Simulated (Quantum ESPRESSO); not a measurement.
# Magnetic state of two Cr on Al sites of AlN, 3.07 Å apart from several starts, part 2 of 2

Wanted: the moments of two Cr on Al sites of AlN, 3.07 Å apart and the energy of each order that was tried.

Quantum ESPRESSO 7.5; PBE with U = 3.5 eV on Cr d (ortho-atomic projectors); plane waves with GBRV 1.5 PBE potentials, no spin-orbit coupling.

So far, absolute magnetization (μB): step 2 (run 1, typed as ferro ++) 6.86.

### 3. Run 2, typed as antiferro +−

pw.in reads:

```
&CONTROL
  calculation = 'scf'
  prefix = 'pwscf'
  outdir = './tmp'
  pseudo_dir = './pseudo'
  disk_io = 'nowf'
/
&SYSTEM
  ibrav = 0
  celldm(1) = 8
  nat = 16
  ntyp = 4
  ecutwfc = 40
  ecutrho = 280
  nbnd = 60
  occupations = 'smearing'
  smearing = 'fd'
  degauss = 0.00367493
  nspin = 2
  starting_magnetization(1) = 0.2857
  starting_magnetization(2) = -0.2857
  starting_magnetization(3) = 0
  starting_magnetization(4) = 0
/
&ELECTRONS
  conv_thr = 3.2d-08
  electron_maxstep = 150
  mixing_beta = 0.3
/
ATOMIC_SPECIES
Cr1    51.9961 cr_pbe_v1.5.uspp.F.UPF
Cr2    51.9961 cr_pbe_v1.5.uspp.F.UPF
N      14.0070 n_pbe_v1.2.uspp.F.UPF
Al     26.9815 al_pbe_v1.uspp.F.UPF
CELL_PARAMETERS alat
   1.4702069249588    0.0000000000000    0.0000000000000
  -0.7351034624794    1.2732365191053    0.0000000000000
   0.0000000000000    0.0000000000000    1.1768269441107
ATOMIC_POSITIONS crystal
Cr1     0.1666666700    0.3333333300    0.0000000000
Cr2     0.3333333300    0.1666666700    0.5000000000
N       0.1666666700    0.3333333300    0.3820000000
N       0.3333333300    0.1666666700    0.8820000000
Al      0.1666666700    0.8333333300    0.0000000000
Al      0.3333333300    0.6666666700    0.5000000000
N       0.1666666700    0.8333333300    0.3820000000
N       0.3333333300    0.6666666700    0.8820000000
Al      0.6666666700    0.3333333300    0.0000000000
Al      0.8333333300    0.1666666700    0.5000000000
N       0.6666666700    0.3333333300    0.3820000000
N       0.8333333300    0.1666666700    0.8820000000
Al      0.6666666700    0.8333333300    0.0000000000
Al      0.8333333300    0.6666666700    0.5000000000
N       0.6666666700    0.8333333300    0.3820000000
N       0.8333333300    0.6666666700    0.8820000000
K_POINTS automatic
5 5 5 0 0 0
HUBBARD {ortho-atomic}
U Cr1-3d 3.5000
U Cr2-3d 3.5000
```

The run is started by

```bash
> OMP_NUM_THREADS=1 mpirun -n 4 pw.x -nk 4 -in pw.in > pw.out
```

Output:

```text
[banner, memory and clock lines left out]
Program PWSCF v.7.5 starts

     Message from routine setup:
     using ibrav=0 with symmetry is DISCOURAGED, use correct ibrav instead

     bravais-lattice index     =            0
     lattice parameter (alat)  =       8.0000  a.u.
     unit-cell volume          =    1127.8987 (a.u.)^3
     number of atoms/cell      =           16
     number of atomic types    =            4
     number of electrons       =        86.00
     number of Kohn-Sham states=           60
     kinetic-energy cutoff     =      40.0000  Ry
     charge density cutoff     =     280.0000  Ry
     scf convergence threshold =      3.2E-08
     mixing beta               =       0.3000
     number of iterations used =            8  plain     mixing
     Exchange-correlation= SLA  PW   PBE  PBE
                           (   1   4   3   4   0   0   0)
     Hubbard projectors: ortho-atomic
     Hubbard parameters of DFT+U (Dudarev formulation) in eV:
     U(Cr1-3d) =  3.5000
     U(Cr2-3d) =  3.5000

     Internal variables: lda_plus_u =T, lda_plus_u_kind = 0

     Internal variables: orbital_resolved =F, hub_pot_fix =F, apply_U = F

     celldm(1)=   8.000000  celldm(2)=   0.000000  celldm(3)=   0.000000
     celldm(4)=   0.000000  celldm(5)=   0.000000  celldm(6)=   0.000000

     crystal axes: (cart. coord. in units of alat)
               a(1) = (   1.470207   0.000000   0.000000 )
               a(2) = (  -0.735103   1.273237   0.000000 )
               a(3) = (   0.000000   0.000000   1.176827 )

     reciprocal axes: (cart. coord. in units 2 pi/alat)
               b(1) = (  0.680176  0.392700 -0.000000 )
               b(2) = (  0.000000  0.785400  0.000000 )
               b(3) = (  0.000000 -0.000000  0.849743 )

     PseudoPot. # 1 for Cr read from file:
     cr_pbe_v1.5.uspp.F.UPF
     Pseudo is Ultrasoft + core correction, Zval = 14.0

     PseudoPot. # 2 for Cr read from file:
     cr_pbe_v1.5.uspp.F.UPF
     Pseudo is Ultrasoft + core correction, Zval = 14.0

     PseudoPot. # 3 for N  read from file:
     n_pbe_v1.2.uspp.F.UPF
     Pseudo is Ultrasoft + core correction, Zval =  5.0

     PseudoPot. # 4 for Al read from file:
     al_pbe_v1.uspp.F.UPF
     Pseudo is Ultrasoft + core correction, Zval =  3.0

     atomic species   valence    mass     pseudopotential
     Cr1              14.00    51.99610     Cr( 1.00)
     Cr2              14.00    51.99610     Cr( 1.00)
     N                 5.00    14.00700     N ( 1.00)
     Al                3.00    26.98150     Al( 1.00)

     Starting magnetic structure
     atomic species   magnetization
     Cr1             0.286
     Cr2            -0.286
     N               0.000
     Al              0.000

      2 Sym. Ops. (no inversion) found ( 1 have fractional translation)

   Cartesian axes

     site n.     atom                  positions (alat units)
         1        Cr1    tau(   1) = (   0.0000000   0.4244122   0.0000000  )
         2        Cr2    tau(   2) = (   0.3675517   0.2122061   0.5884135  )
         3        N      tau(   3) = (   0.0000000   0.4244122   0.4495479  )
         4        N      tau(   4) = (   0.3675517   0.2122061   1.0379614  )
         5        Al     tau(   5) = (  -0.3675517   1.0610304   0.0000000  )
         6        Al     tau(   6) = (  -0.0000000   0.8488244   0.5884135  )
         7        N      tau(   7) = (  -0.3675517   1.0610304   0.4495479  )
         8        N      tau(   8) = (  -0.0000000   0.8488244   1.0379614  )
         9        Al     tau(   9) = (   0.7351035   0.4244122   0.0000000  )
        10        Al     tau(  10) = (   1.1026552   0.2122061   0.5884135  )
        11        N      tau(  11) = (   0.7351035   0.4244122   0.4495479  )
        12        N      tau(  12) = (   1.1026552   0.2122061   1.0379614  )
        13        Al     tau(  13) = (   0.3675517   1.0610304   0.0000000  )
        14        Al     tau(  14) = (   0.7351035   0.8488244   0.5884135  )
        15        N      tau(  15) = (   0.3675517   1.0610304   0.4495479  )
        16        N      tau(  16) = (   0.7351035   0.8488244   1.0379614  )

     number of k points=    39  Fermi-Dirac smearing, width (Ry)=  0.0037
                       cart. coord. in units 2pi/alat
        k(    1) = (   0.0000000   0.0000000   0.0000000), wk =   0.0080000
        k(    2) = (   0.0000000   0.0000000   0.1699485), wk =   0.0160000
        k(    3) = (   0.0000000   0.0000000   0.3398970), wk =   0.0160000
        k(    4) = (   0.0000000   0.1570800   0.0000000), wk =   0.0320000
        k(    5) = (   0.0000000   0.1570800   0.1699485), wk =   0.0320000
        [... 34 further k-points ...]

     Dense  grid:    89175 G-vectors     FFT dimensions: (  64,  64,  54)

     Smooth grid:    38515 G-vectors     FFT dimensions: (  48,  48,  40)

     Check: negative core charge=   -0.000002
     Generating pointlists ...
     new r_m :   0.1842 (alat units)  1.4736 (a.u.) for type    1
     new r_m :   0.1842 (alat units)  1.4736 (a.u.) for type    2
     new r_m :   0.1842 (alat units)  1.4736 (a.u.) for type    3
     new r_m :   0.1842 (alat units)  1.4736 (a.u.) for type    4

     Initial potential from superposition of free atoms

     starting charge      83.9851, renormalised to      86.0000

     negative rho (up, down):  8.525E-04 8.525E-04

     STARTING HUBBARD OCCUPATIONS:

     =================== HUBBARD OCCUPATIONS ===================
     ------------------------ ATOM    1 ------------------------
     Tr[ns(  1)] (up, down, total) =   3.40000  0.00000  3.40000
     Atomic magnetic moment for atom   1 =   3.40000
     [... lines left out ...]
     ------------------------ ATOM    2 ------------------------
     Tr[ns(  2)] (up, down, total) =   0.00000  3.40000  3.40000
     Atomic magnetic moment for atom   2 =  -3.40000
     [... lines left out ...]
     Number of occupied Hubbard levels =    6.8000

     Atomic wfc used for Hubbard projectors are orthogonalized

     Starting wfcs are   76 randomized atomic wfcs

     Self-consistent Calculation

     iteration #  1     ecut=    40.00 Ry     beta= 0.30
     Davidson diagonalization with overlap
     ethr =  1.00E-02,  avg # of iterations =  3.4

     =================== HUBBARD OCCUPATIONS ===================
     ------------------------ ATOM    1 ------------------------
     Tr[ns(  1)] (up, down, total) =   3.44469  0.43950  3.88419
     Atomic magnetic moment for atom   1 =   3.00519
     [... lines left out ...]
     ------------------------ ATOM    2 ------------------------
     Tr[ns(  2)] (up, down, total) =   0.43952  3.44536  3.88487
     Atomic magnetic moment for atom   2 =  -3.00584
     [... lines left out ...]
     Number of occupied Hubbard levels =    7.7691

     negative rho (up, down):  1.456E-03 1.456E-03

     total energy              =    -552.54391629 Ry
     estimated scf accuracy    <       3.92558169 Ry

     total magnetization       =    -0.00 Bohr mag/cell
     absolute magnetization    =     6.42 Bohr mag/cell

     iteration #  2     ecut=    40.00 Ry     beta= 0.30
     Davidson diagonalization with overlap
     ethr =  4.56E-03,  avg # of iterations =  2.0

     negative rho (up, down):  2.189E-03 2.189E-03

     total energy              =    -553.01940826 Ry
     estimated scf accuracy    <       0.40988031 Ry

     total magnetization       =     0.00 Bohr mag/cell
     absolute magnetization    =     6.72 Bohr mag/cell

     [... further iterations left out ...]

     iteration # 41     ecut=    40.00 Ry     beta= 0.30
     Davidson diagonalization with overlap
     ethr =  6.15E-11,  avg # of iterations =  3.8

     negative rho (up, down):  3.810E-03 3.810E-03

     total energy              =    -553.11029389 Ry
     estimated scf accuracy    <       0.00000004 Ry

     total magnetization       =     0.00 Bohr mag/cell
     absolute magnetization    =     6.42 Bohr mag/cell

     iteration # 42     ecut=    40.00 Ry     beta= 0.30
     Davidson diagonalization with overlap
     ethr =  4.79E-11,  avg # of iterations =  2.9

     negative rho (up, down):  3.809E-03 3.810E-03

     Magnetic moment per site  (integrated on atomic sphere of radius R)
     atom   1 (R=0.184)  charge= 10.7325  magn=  2.2661
     atom   2 (R=0.184)  charge= 10.7325  magn= -2.2655
     atom   3 (R=0.184)  charge=  4.1696  magn=  0.0081
     atom   4 (R=0.184)  charge=  4.1696  magn= -0.0080
     atom   5 (R=0.184)  charge=  0.4637  magn=  0.0012
     atom   6 (R=0.184)  charge=  0.4637  magn= -0.0012
     atom   7 (R=0.184)  charge=  4.1755  magn=  0.0492
     atom   8 (R=0.184)  charge=  4.1755  magn= -0.0492
     atom   9 (R=0.184)  charge=  0.4637  magn=  0.0012
     atom  10 (R=0.184)  charge=  0.4637  magn= -0.0012
     atom  11 (R=0.184)  charge=  4.1755  magn=  0.0492
     atom  12 (R=0.184)  charge=  4.1755  magn= -0.0492
     atom  13 (R=0.184)  charge=  0.4641  magn=  0.0062
     atom  14 (R=0.184)  charge=  0.4641  magn= -0.0062
     atom  15 (R=0.184)  charge=  4.1809  magn= -0.0005
     atom  16 (R=0.184)  charge=  4.1809  magn=  0.0005

     End of self-consistent calculation

     =================== HUBBARD OCCUPATIONS ===================
     ------------------------ ATOM    1 ------------------------
     Tr[ns(  1)] (up, down, total) =   3.60528  0.71744  4.32272
     Atomic magnetic moment for atom   1 =   2.88784
     [... lines left out ...]
     ------------------------ ATOM    2 ------------------------
     Tr[ns(  2)] (up, down, total) =   0.71788  3.60488  4.32276
     Atomic magnetic moment for atom   2 =  -2.88700
     [... lines left out ...]
     Number of occupied Hubbard levels =    8.6455

     [... lines left out ...]
     the Fermi energy is    10.8426 ev

!    total energy              =    -553.11029417 Ry
     estimated scf accuracy    <       0.00000003 Ry
     smearing contrib. (-TS)   =      -0.00258115 Ry
     internal energy E=F+TS    =    -553.10771302 Ry

     The total energy is F=E-TS. E is the sum of the following terms:
     one-electron contribution =    -285.21402476 Ry
     hartree contribution      =     189.87643994 Ry
     xc contribution           =    -115.56349792 Ry
     ewald contribution        =    -342.54737013 Ry
     Hubbard energy            =       0.34073984 Ry

     total magnetization       =     0.00 Bohr mag/cell
     absolute magnetization    =     6.42 Bohr mag/cell

     convergence has been achieved in  42 iterations
```

Run time: 6 min. Hardware: 4 MPI ranks of Intel Xeon at 2.60GHz (Ice Lake), shared host; peak memory 1.3 GiB; 24 min of CPU time.

Spin moment in the atom's sphere by atom:

| atom | spin moment in the atom's sphere (μB) |
| --- | --- |
| Cr1 | 2.27 |
| Cr2 | -2.27 |
| N3 | 0.01 |
| N4 | -0.01 |
| Al5 | 0.00 |
| Al6 | 0.00 |
| N7 | 0.05 |
| N8 | -0.05 |
| Al9 | 0.00 |
| Al10 | 0.00 |
| N11 | 0.05 |
| N12 | -0.05 |
| Al13 | 0.01 |
| Al14 | -0.01 |
| N15 | 0.00 |
| N16 | 0.00 |

Read from the output:

| Quantity | Value |
| --- | --- |
| smearing term TS | 0.03512 eV |
| magnetization | 0 μB |
| absolute magnetization | 6.424 μB |
| final state | antiferromagnetic |

Spin density in the ac plane at fractional y = 0.167, with atoms of Cr and N and Al within 0.2 Å of it.

Ten even steps from '0' (-3.0 e/Å³) to '9' (0.2 e/Å³), each cell a mean:
```
99999999999999999
99999999999999999
99999999999999999
99999999999999999
99998888999999999
99986236999999999
99985006899999999
99997657999999999
99999989999999999
99999999999999999
99999999999999999
99999999999999999
99999999999999999
```
Columns run along a (6.2 Å), rows up along c (5.0 Å). Atoms in or near the plane, at fractional coordinates: Cr at (0.33, 0.50), N at (0.33, 0.88), Al at (0.83, 0.50), N at (0.83, 0.88).

Valence density in the ac plane at fractional y = 0.167, with atoms of Cr and N and Al within 0.2 Å of it. It is the smooth field of the valence electrons, not physical close to the nuclei.

Ten steps, logarithmic in the rise over the least value, from '0' (0 e/Å³) to '9' (12 e/Å³), each cell a mean:
```
23335665311246764
21236775311256764
10125664200135653
00013443100023432
00024664100011211
11137997211100201
22248997322211301
23336885333220002
22222332222210001
11110000111100000
11100000001000000
12111221100011211
23323443210134443
```
Columns run along a (6.2 Å), rows up along c (5.0 Å). Atoms in or near the plane, at fractional coordinates: Cr at (0.33, 0.50), N at (0.33, 0.88), Al at (0.83, 0.50), N at (0.83, 0.88).

### 4. Ranking

An order is kept where moments of 0.15 μB or more survive with the typed signs; meshes match where a doubled cell samples the same k points as the first cell.

Orders:

| start | final state | typed order kept | energy over the lowest (meV a seeded atom) | largest site moment (μB) | net moment (μB a cell of the first run) | mesh matched | CPU time (s) |
| --- | --- | --- | --- | --- | --- | --- | --- |
| ferro ++ | ferromagnetic | yes | 0 | 2.345 | 6 | yes | 535.5 |
| antiferro +- | antiferromagnetic | yes | 230 | 2.266 | 9.13e-4 | yes | 1444 |

### 5. Occupations of the corrected shells in the lowest state

Occupations of the Hubbard shells:

| block | type | shell | spin | electrons | occupation numbers |
| --- | --- | --- | --- | --- | --- |
| 1 | Cr | 3d | up | 3.65 | 0.354 0.540 0.806 0.975 0.975 |
| 1 | Cr | 3d | down | 0.6516 | 0.062 0.068 0.161 0.175 0.185 |
| 2 | Cr | 3d | up | 3.65 | 0.354 0.540 0.806 0.975 0.975 |
| 2 | Cr | 3d | down | 0.6516 | 0.062 0.068 0.161 0.175 0.185 |

### 6. Results

| Item | Value |
| --- | --- |
| lowest state found | ferromagnetic (from ferro ++) |
| largest site moment | 2.35 μB |
| next state with moments | antiferromagnetic, 230 meV a seeded atom higher |

In words: This is the lowest of 2 collinear or spinless starts, no proof of the ground state. The cell was built by rule and the atoms were not relaxed, which can move these energies.

[Logs and program files are shortened in this print: banners, set-up blocks, solver, clock and traceback lines can be left out without a mark of their own.]

[Logs are printed without paths, hosts, clocks, repeated set-up lines and the standing remarks that a program may print on its own settings, such as how far it seeks lower states.]

[Hosts, paths, dates, database ids (printed as entryN), source tags and the programs' standing remarks are cut or masked in the printed files.]

[Where a cell is said to come from a database of computed structures, the database is the Materials Project.]
